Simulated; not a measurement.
# Ru chain started as a zigzag under tension and compression, part 3 of 4

Wanted: energy, moment and open channels of the Ru chain started as a zigzag from 12 % compression to 30 % stretch.

DFT PBE, plane waves, PAW; relaxation of a chain's period (the session's first sound run).

So far, conductance of the lead as this run defines it (G₀): step 4 (At a set period, period over the relaxed period 0.88 …) 1.97; step 6 (other starting moments, period over the relaxed period 0.92 …) 0.355.

## (8) At a set period, period over the relaxed period 0.96, k-mesh 1×1×24

This step: DFT PBE, plane waves, PAW; channels and complex bands of a perfect chain.

The period is set to 0.96 times the relaxed one: the two rows can move towards or away from each other, so bond angles take up part of the strain.

Contents of input.yaml:

```yaml
crystal:
  lattice:
    - [9.0, 0.0, 0.0]
    - [0.0, 7.5, 0.0]
    - [0.0, 0.0, 3.4753344303]
  atoms:
    - { symbol: Ru, position: [0.418881582, 0.5, 0.0], spin: 1.28 }
    - { symbol: Ru, position: [0.581118418, 0.5, 0.5], spin: 1.28 }
magnetization:
  spin_polarized: true
kpoints:
  mp_grid: { grid: [1, 1, 24] }
scf:
  occupations: { method: fermi_dirac, width: 0.05 }
hamiltonian:
  xc: pbe
output:
  transmission:
    e_range: [-2, 2]
    de: 0.035
    kmesh: [1, 1]
    reduced_basis: true
    leads: [[0, 0]]
  stress: true
```

Launch:

```
> dft run input.yaml --threads 4 --pin off --max-ram 8192MiB --backend cpu --events-out ev --progress --plain --runs-dir out
```

Numbers of over 12 decimals in the logs are rounded to 6 here.

The program printed:

```text
[...]
Crystal: 2 atoms, lattice volume = 234.585 Å³
Basis set: ecut = 420 eV, 4585 PW (Γ)
Bands: 22, of which v1, the nominal top of the filled ones, is band 16 counted from 1 (15 counted from 0)
Symmetry: 8 space group operations
[...]
k-points: 13 of 24
[...]
Starting moments: Σ|m| = 2.56 μB on 2 of 2 sites
[...]
--- Transmission ---
  basis      : 595 plane waves across, 5 finite elements along
  points     : 1, standing for a mesh of 1 x 1
[...]
crystal 0  : Ru2, at the sites [0, 0], period 3.4753 Å: whole cells are its period
[...]
filled         : 0.2 meV over the level at which it is neutral
    channels       : 1.000000e0 up, 2.000000e0 down
[...]
[key lines of the parts left out:]
SCF converged after 10 iterations
Magnetization: 3.4793 μB (17.7397 up, 14.2603 down)
Free energy (F): -11750.546738 eV
Fermi energy:    -0.809645 eV
P = ⅓ Tr σ = -0.3091 GPa (-3.091 kbar)
```

It took 47 s on 4 threads of Arm Neoverse V2, shared host; peak memory 0.68 GiB.

At the computed energy nearest the Fermi level there are 1 spin-up and 2 spin-down channels, and the thermal average gives 1.74 G₀.

## (9) Strain along the wire, period over the relaxed period 1, k-mesh 1×1×23

This step: DFT PBE, plane waves, PAW; relaxation at a fixed period.

The period is set to 1.0 times the relaxed one and the atoms relax within it, as the point of reference.

input.yaml, the sections that differ from step 8:

```yaml
crystal:
  lattice:
    - [9.0, 0.0, 0.0]
    - [0.0, 7.5, 0.0]
    - [0.0, 0.0, 3.6201400316]
  atoms:
    - { symbol: Ru, position: [0.429796408, 0.5, 0.0], spin: 0.52 }
    - { symbol: Ru, position: [0.570203592, 0.5, 0.5], spin: 0.52 }
kpoints:
  mp_grid: { grid: [1, 1, 23] }
relax:
  max_steps: 40
# magnetization, scf, hamiltonian: as in step 8
# output: removed
```

The program printed:

```text
[...]
Crystal: 2 atoms, lattice volume = 244.359 Å³
Basis set: ecut = 420 eV, 4755 PW (Γ), exchange–correlation on 128×108×50 points (8 copies of the dense FFT grid, shifted against one another)
Bands: 21, of which v1, the nominal top of the filled ones, is band 16 counted from 1 (15 counted from 0)
Symmetry: 8 space group operations
[...]
k-points: 12 of 23
[...]
--- Forces (eV/Å), atoms counted from 1 ---
  atom   1  Ru     0.00033744    -0.00000000    -0.00000000
  atom   2  Ru    -0.00033744     0.00000000     0.00000000
  max |Σ_I F_I| component: 5.42e-20 eV/Å
--- Relaxed structure (3 steps of the walk, 3 accepted, 0 SCFs on fresh bases) ---
  F+E_penalty+E_count = -11750.55498127 eV   max|allowed force component| = 3.374e-4 eV/Å
  atoms:
    - { symbol: Ru, position: [0.429996, 0.500000, 0] }
    - { symbol: Ru, position: [0.570004, 0.500000, 0.500000] }
[key lines of the parts left out:]
SCF converged after 5 iterations
Magnetization: 1.5112 μB (16.7556 up, 15.2444 down)
Free energy (F): -11750.554981 eV
Fermi energy:    -1.105349 eV
```

Elapsed: 4.6 s, on 4 threads; peak memory 0.53 GiB; 17 s of CPU time.

Hardly anything moved in the relaxation; the energy changed by under 0.2 meV an atom.

## (10) The chain at a fixed length, period over the relaxed period 1, k-mesh 1×1×23

This step: DFT PBE, plane waves, PAW; channels and complex bands of a perfect chain.

The period is set to 1.0 times the relaxed one, as the point of reference.

input.yaml, the sections that differ from step 9:

```yaml
crystal:
  lattice:
    - [9.0, 0.0, 0.0]
    - [0.0, 7.5, 0.0]
    - [0.0, 0.0, 3.6201400316]
  atoms:
    - { symbol: Ru, position: [0.4299957826, 0.5, 0.0], spin: 0.51 }
    - { symbol: Ru, position: [0.5700042174, 0.5, 0.5], spin: 0.51 }
output:
  transmission:
    e_range: [-2, 2]
    de: 0.035
    kmesh: [1, 1]
    reduced_basis: true
    leads: [[0, 0]]
  stress: true
# magnetization, kpoints, scf, hamiltonian: as in step 9
# relax: removed
```

The program printed:

```text
[...]
Crystal: 2 atoms, lattice volume = 244.359 Å³
Basis set: ecut = 420 eV, 4755 PW (Γ)
Bands: 21, of which v1, the nominal top of the filled ones, is band 16 counted from 1 (15 counted from 0)
Symmetry: 8 space group operations
[...]
k-points: 12 of 23
[...]
Starting moments: Σ|m| = 1.02 μB on 2 of 2 sites
[...]
--- Transmission ---
  basis      : 595 plane waves across, 5 finite elements along
  points     : 1, standing for a mesh of 1 x 1
[...]
crystal 0  : Ru2, at the sites [0, 0], period 3.6201 Å: whole cells are its period
[...]
filled         : 12.2 meV under the level at which it is neutral
    channels       : 2.000000e0 up, 3.000000e0 down
[...]
[key lines of the parts left out:]
SCF converged after 10 iterations
Magnetization: 1.5113 μB (16.7556 up, 15.2444 down)
Free energy (F): -11750.555117 eV
Fermi energy:    -1.105538 eV
P = ⅓ Tr σ = -0.0591 GPa (-0.591 kbar)
```

It took 45 s on 4 threads; peak memory 0.65 GiB; 2.6 min of CPU time.

At the computed energy nearest the Fermi level there are 2 spin-up and 3 spin-down channels, and the thermal average gives 2.50 G₀.

## (11) Strain along the wire, period over the relaxed period 1.04, k-mesh 1×1×22

This step: DFT PBE, plane waves, PAW; relaxation at a fixed period.

The period is set to 1.04 times the relaxed one and the atoms relax within it: the two rows can move towards or away from each other, so bond angles take up part of the strain.

The cell differs from the one that the last finished run ended in (c 3.620 → 3.765 Å).

input.yaml, the sections that differ from step 10:

```yaml
crystal:
  lattice:
    - [9.0, 0.0, 0.0]
    - [0.0, 7.5, 0.0]
    - [0.0, 0.0, 3.7649456328]
  atoms:
    - { symbol: Ru, position: [0.429796408, 0.5, 0.0], spin: 0.52 }
    - { symbol: Ru, position: [0.570203592, 0.5, 0.5], spin: 0.52 }
kpoints:
  mp_grid: { grid: [1, 1, 22] }
relax:
  max_steps: 40
# magnetization, scf, hamiltonian: as in step 10
# output: removed
```

The program printed:

```text
[...]
Crystal: 2 atoms, lattice volume = 254.134 Å³
Basis set: ecut = 420 eV, 4975 PW (Γ), exchange–correlation on 128×108×54 points (8 copies of the dense FFT grid, shifted against one another)
Bands: 21, of which v1, the nominal top of the filled ones, is band 16 counted from 1 (15 counted from 0)
Symmetry: 8 space group operations
[...]
k-points: 12 of 22
[...]
--- Forces (eV/Å), atoms counted from 1 ---
  atom   1  Ru     0.00001303     0.00000000     0.00000000
  atom   2  Ru    -0.00001303     0.00000000     0.00000000
  max |Σ_I F_I| component: 0.00e0 eV/Å
--- Relaxed structure (7 steps of the walk, 5 accepted, 0 SCFs on fresh bases) ---
  F+E_penalty+E_count = -11750.49295563 eV   max|allowed force component| = 1.303e-5 eV/Å
  atoms:
    - { symbol: Ru, position: [0.432881, 0.5, 0.0] }
    - { symbol: Ru, position: [0.567119, 0.5, 0.500000] }
[key lines of the parts left out:]
SCF converged after 6 iterations
Magnetization: 1.5553 μB (16.7776 up, 15.2224 down)
Free energy (F): -11750.492956 eV
Fermi energy:    -1.416041 eV
```

It took 9.9 s on 4 threads; peak memory 0.55 GiB.

The relaxation ends 12 meV an atom lower, with a largest force component of 1.3e-5 eV/Å.

## (12) The chain at a fixed length, period over the relaxed period 1.04, k-mesh 1×1×22

This step: DFT PBE, plane waves, PAW; channels and complex bands of a perfect chain.

The period is set to 1.04 times the relaxed one: the two rows can move towards or away from each other, so bond angles take up part of the strain.

input.yaml, the sections that differ from step 11:

```yaml
crystal:
  lattice:
    - [9.0, 0.0, 0.0]
    - [0.0, 7.5, 0.0]
    - [0.0, 0.0, 3.7649456328]
  atoms:
    - { symbol: Ru, position: [0.4328808415, 0.5, 0.0], spin: 0.51 }
    - { symbol: Ru, position: [0.5671191585, 0.5, 0.5], spin: 0.51 }
output:
  transmission:
    e_range: [-2, 2]
    de: 0.035
    kmesh: [1, 1]
    reduced_basis: true
    leads: [[0, 0]]
  stress: true
# magnetization, kpoints, scf, hamiltonian: as in step 11
# relax: removed
```

The program printed:

```text
[...]
Crystal: 2 atoms, lattice volume = 254.134 Å³
Basis set: ecut = 420 eV, 4975 PW (Γ)
Bands: 21, of which v1, the nominal top of the filled ones, is band 16 counted from 1 (15 counted from 0)
Symmetry: 8 space group operations
[...]
k-points: 12 of 22
[...]
Starting moments: Σ|m| = 1.02 μB on 2 of 2 sites
[...]
--- Transmission ---
  basis      : 595 plane waves across, 5 finite elements along
  points     : 1, standing for a mesh of 1 x 1
[...]
crystal 0  : Ru2, at the sites [0, 0], period 3.7649 Å: whole cells are its period
[...]
filled         : 2.2 meV under the level at which it is neutral
    channels       : 2.000000e0 up, 3.000000e0 down
[...]
[key lines of the parts left out:]
SCF converged after 10 iterations
Magnetization: 1.5552 μB (16.7776 up, 15.2224 down)
Free energy (F): -11750.493156 eV
Fermi energy:    -1.416260 eV
P = ⅓ Tr σ = -0.7689 GPa (-7.689 kbar)
```

Run time: 43 s. Hardware: 4 threads; peak memory 0.65 GiB.

At the computed energy nearest the Fermi level there are 2 spin-up and 3 spin-down channels, and the thermal average gives 2.50 G₀. The change of length costs 0.062 eV a cell and leaves an absolute moment of 1.56 μB a cell.

## (13) At a strained period, period over the relaxed period 1.08, k-mesh 1×1×21

This step: DFT PBE, plane waves, PAW; relaxation at a fixed period.

The period is set to 1.08 times the relaxed one and the atoms relax within it: the two rows can move towards or away from each other, so bond angles take up part of the strain.

The cell differs from the one that the last finished run ended in (c 3.765 → 3.910 Å).

input.yaml, the sections that differ from step 12:

```yaml
crystal:
  lattice:
    - [9.0, 0.0, 0.0]
    - [0.0, 7.5, 0.0]
    - [0.0, 0.0, 3.9097512341]
  atoms:
    - { symbol: Ru, position: [0.429796408, 0.5, 0.0], spin: 0.52 }
    - { symbol: Ru, position: [0.570203592, 0.5, 0.5], spin: 0.52 }
kpoints:
  mp_grid: { grid: [1, 1, 21] }
relax:
  max_steps: 40
# magnetization, scf, hamiltonian: as in step 12
# output: removed
```

The program printed:

```text
[...]
Crystal: 2 atoms, lattice volume = 263.908 Å³
Basis set: ecut = 420 eV, 5147 PW (Γ), exchange–correlation on 128×108×54 points (8 copies of the dense FFT grid, shifted against one another)
Bands: 21, of which v1, the nominal top of the filled ones, is band 16 counted from 1 (15 counted from 0)
Symmetry: 8 space group operations
[...]
k-points: 11 of 21
[...]
--- Forces (eV/Å), atoms counted from 1 ---
  atom   1  Ru    -0.00048204     0.00000000     0.00000000
  atom   2  Ru     0.00048204     0.00000000     0.00000000
  max |Σ_I F_I| component: 0.00e0 eV/Å
--- Relaxed structure (8 steps of the walk, 7 accepted, 0 SCFs on fresh bases) ---
  F+E_penalty+E_count = -11750.41657022 eV   max|allowed force component| = 4.820e-4 eV/Å
  atoms:
    - { symbol: Ru, position: [0.446013, 0.5, 0.0] }
    - { symbol: Ru, position: [0.553987, 0.5, 0.5] }
[key lines of the parts left out:]
SCF converged after 5 iterations
Magnetization: -0.0000 μB (16.0000 up, 16.0000 down)
Free energy (F): -11750.416570 eV
Fermi energy:    -1.443636 eV
```

The job ended after 13 s (4 threads; peak memory 0.56 GiB; 48 s of CPU time).

The relaxation ends 89 meV an atom lower, with a largest force component of 4.8e-4 eV/Å. The starting moments have collapsed: the run ends non-magnetic.

## (14) The chain at a fixed length, period over the relaxed period 1.08, k-mesh 1×1×21

This step: DFT PBE, plane waves, PAW; channels and complex bands of a perfect chain.

The period is set to 1.08 times the relaxed one: the two rows can move towards or away from each other, so bond angles take up part of the strain.

input.yaml, the sections that differ from step 13:

```yaml
crystal:
  lattice:
    - [9.0, 0.0, 0.0]
    - [0.0, 7.5, 0.0]
    - [0.0, 0.0, 3.9097512341]
  atoms:
    - { symbol: Ru, position: [0.4460128167, 0.5, 0.0], spin: 2.0 }
    - { symbol: Ru, position: [0.5539871833, 0.5, 0.5], spin: 2.0 }
output:
  transmission:
    e_range: [-2, 2]
    de: 0.035
    kmesh: [1, 1]
    reduced_basis: true
    leads: [[0, 0]]
  stress: true
# magnetization, kpoints, scf, hamiltonian: as in step 13
# relax: removed
```

The program printed:

```text
[...]
Crystal: 2 atoms, lattice volume = 263.908 Å³
Basis set: ecut = 420 eV, 5147 PW (Γ)
Bands: 22, of which v1, the nominal top of the filled ones, is band 16 counted from 1 (15 counted from 0)
Symmetry: 8 space group operations
[...]
k-points: 11 of 21
[...]
Starting moments: Σ|m| = 4 μB on 2 of 2 sites
[...]
--- Transmission ---
  basis      : 595 plane waves across, 5 finite elements along
  points     : 1, standing for a mesh of 1 x 1
[...]
crystal 0  : Ru2, at the sites [0, 0], period 3.9098 Å: whole cells are its period
[...]
filled         : 11.0 meV over the level at which it is neutral
    channels       : 3.000000e0 up, 3.000000e0 down
[...]
[key lines of the parts left out:]
SCF converged after 11 iterations
Magnetization: 0.0000 μB (16.0000 up, 16.0000 down)
Free energy (F): -11750.416695 eV
Fermi energy:    -1.443757 eV
P = ⅓ Tr σ = -0.3266 GPa (-3.266 kbar)
```

Run time: 36 s. Hardware: 4 threads; peak memory 0.61 GiB.

At the computed energy nearest the Fermi level there are 3 spin-up and 3 spin-down channels, and the thermal average gives 3.00 G₀. The change of length costs 0.137 eV a cell and leaves no moment.

## (15) At a strained period, period over the relaxed period 1.13, k-mesh 1×1×20

This step: DFT PBE, plane waves, PAW; relaxation at a fixed period.

The period is set to 1.13 times the relaxed one and the atoms relax within it: the two rows can move towards or away from each other, so bond angles take up part of the strain.

The cell differs from the one that the last finished run ended in (c 3.910 → 4.091 Å).

input.yaml, the sections that differ from step 14:

```yaml
crystal:
  lattice:
    - [9.0, 0.0, 0.0]
    - [0.0, 7.5, 0.0]
    - [0.0, 0.0, 4.0907582357]
  atoms:
    - { symbol: Ru, position: [0.429796408, 0.5, 0.0], spin: 0.52 }
    - { symbol: Ru, position: [0.570203592, 0.5, 0.5], spin: 0.52 }
kpoints:
  mp_grid: { grid: [1, 1, 20] }
relax:
  max_steps: 40
# magnetization, scf, hamiltonian: as in step 14
# output: removed
```

The program printed:

```text
[...]
Crystal: 2 atoms, lattice volume = 276.126 Å³
Basis set: ecut = 420 eV, 5399 PW (Γ), exchange–correlation on 128×108×60 points (8 copies of the dense FFT grid, shifted against one another)
Bands: 21, of which v1, the nominal top of the filled ones, is band 16 counted from 1 (15 counted from 0)
Symmetry: 8 space group operations
[...]
k-points: 11 of 20
[...]
--- Forces (eV/Å), atoms counted from 1 ---
  atom   1  Ru    -0.00415428     0.00000000     0.00000000
  atom   2  Ru     0.00415428     0.00000000     0.00000000
  max |Σ_I F_I| component: 8.67e-19 eV/Å
--- Relaxed structure (7 steps of the walk, 6 accepted, 0 SCFs on fresh bases) ---
  F+E_penalty+E_count = -11750.24835684 eV   max|allowed force component| = 4.154e-3 eV/Å
  atoms:
    - { symbol: Ru, position: [0.449666, 0.5, 0.0] }
    - { symbol: Ru, position: [0.550334, 0.5, 0.500000] }
[key lines of the parts left out:]
SCF converged after 6 iterations
Magnetization: 0.0000 μB (16.0000 up, 16.0000 down)
Free energy (F): -11750.248357 eV
Fermi energy:    -1.790450 eV
```

It took 13 s on 4 threads; peak memory 0.57 GiB; 49 s of CPU time.

The relaxation ends 212 meV an atom lower, with a largest force component of 0.0042 eV/Å. No moment survives the cycle: this start ends non-magnetic.

## (16) At a set period, period over the relaxed period 1.13, k-mesh 1×1×20

This step: DFT PBE, plane waves, PAW; channels and complex bands of a perfect chain.

The period is set to 1.13 times the relaxed one: the two rows can move towards or away from each other, so bond angles take up part of the strain.

input.yaml, the sections that differ from step 15:

```yaml
crystal:
  lattice:
    - [9.0, 0.0, 0.0]
    - [0.0, 7.5, 0.0]
    - [0.0, 0.0, 4.0907582357]
  atoms:
    - { symbol: Ru, position: [0.4496655864, 0.5, 0.0], spin: 2.0 }
    - { symbol: Ru, position: [0.5503344136, 0.5, 0.5], spin: 2.0 }
output:
  transmission:
    e_range: [-2, 2]
    de: 0.035
    kmesh: [1, 1]
    reduced_basis: true
    leads: [[0, 0]]
  stress: true
# magnetization, kpoints, scf, hamiltonian: as in step 15
# relax: removed
```

The program printed:

```text
[...]
Crystal: 2 atoms, lattice volume = 276.126 Å³
Basis set: ecut = 420 eV, 5399 PW (Γ)
Bands: 22, of which v1, the nominal top of the filled ones, is band 16 counted from 1 (15 counted from 0)
Symmetry: 8 space group operations
[...]
k-points: 11 of 20
[...]
Starting moments: Σ|m| = 4 μB on 2 of 2 sites
[...]
--- Transmission ---
  basis      : 595 plane waves across, 6 finite elements along
  points     : 1, standing for a mesh of 1 x 1
[...]
crystal 0  : Ru2, at the sites [0, 0], period 4.0908 Å: whole cells are its period
[...]
filled         : 0.4 meV over the level at which it is neutral
    channels       : 3.000000e0 up, 3.000000e0 down
[...]
[key lines of the parts left out:]
SCF converged after 11 iterations
Magnetization: 0.0000 μB (16.0000 up, 16.0000 down)
Free energy (F): -11750.248577 eV
Fermi energy:    -1.790720 eV
P = ⅓ Tr σ = -1.2505 GPa (-12.505 kbar)
```

Wall time 41 s (4 threads); peak memory 0.66 GiB; 2.4 min of CPU time.

At the computed energy nearest the Fermi level there are 3 spin-up and 3 spin-down channels, and the thermal average gives 3.00 G₀. The change of length costs 0.305 eV a cell and leaves no moment.

## (17) At a strained period, period over the relaxed period 1.2, k-mesh 1×1×19

This step: DFT PBE, plane waves, PAW; relaxation at a fixed period.

The period is set to 1.2 times the relaxed one and the atoms relax within it: the two rows can move towards or away from each other, so bond angles take up part of the strain.

The cell differs from the one that the last finished run ended in (c 4.091 → 4.344 Å).

input.yaml, the sections that differ from step 16:

```yaml
crystal:
  lattice:
    - [9.0, 0.0, 0.0]
    - [0.0, 7.5, 0.0]
    - [0.0, 0.0, 4.3441680379]
  atoms:
    - { symbol: Ru, position: [0.429796408, 0.5, 0.0], spin: 0.52 }
    - { symbol: Ru, position: [0.570203592, 0.5, 0.5], spin: 0.52 }
kpoints:
  mp_grid: { grid: [1, 1, 19] }
relax:
  max_steps: 40
# magnetization, scf, hamiltonian: as in step 16
# output: removed
```

The program printed:

```text
[...]
Crystal: 2 atoms, lattice volume = 293.231 Å³
Basis set: ecut = 420 eV, 5753 PW (Γ), exchange–correlation on 128×108×60 points (8 copies of the dense FFT grid, shifted against one another)
Bands: 21, of which v1, the nominal top of the filled ones, is band 16 counted from 1 (15 counted from 0)
Symmetry: 8 space group operations
[...]
k-points: 10 of 19
[...]
--- Forces (eV/Å), atoms counted from 1 ---
  atom   1  Ru     0.00283261     0.00000000     0.00000000
  atom   2  Ru    -0.00283261     0.00000000     0.00000000
  max |Σ_I F_I| component: 0.00e0 eV/Å
--- Relaxed structure (9 steps of the walk, 7 accepted, 0 SCFs on fresh bases) ---
  F+E_penalty+E_count = -11749.70550623 eV   max|allowed force component| = 2.833e-3 eV/Å
  atoms:
    - { symbol: Ru, position: [0.453091, 0.5, 0.0] }
    - { symbol: Ru, position: [0.546909, 0.5, 0.5] }
[key lines of the parts left out:]
SCF converged after 2 iterations
Magnetization: 0.0000 μB (16.0000 up, 16.0000 down)
Free energy (F): -11749.705506 eV
Fermi energy:    -2.152395 eV
```

The job ended after 25 s (4 threads; peak memory 0.58 GiB; 86 s of CPU time).

The relaxation ends 269 meV an atom lower, with a largest force component of 0.0028 eV/Å. No moment survives the cycle: this start ends non-magnetic.

(Continued in part 4 of 4.)

[Logs are printed without paths, hosts, clocks, repeated set-up lines and the standing remarks that a program may print on its own settings, such as how far it seeks lower states.]

[Hosts, paths, dates, database ids (printed as entryN), source tags and the programs' standing remarks are cut or masked in the printed files.]
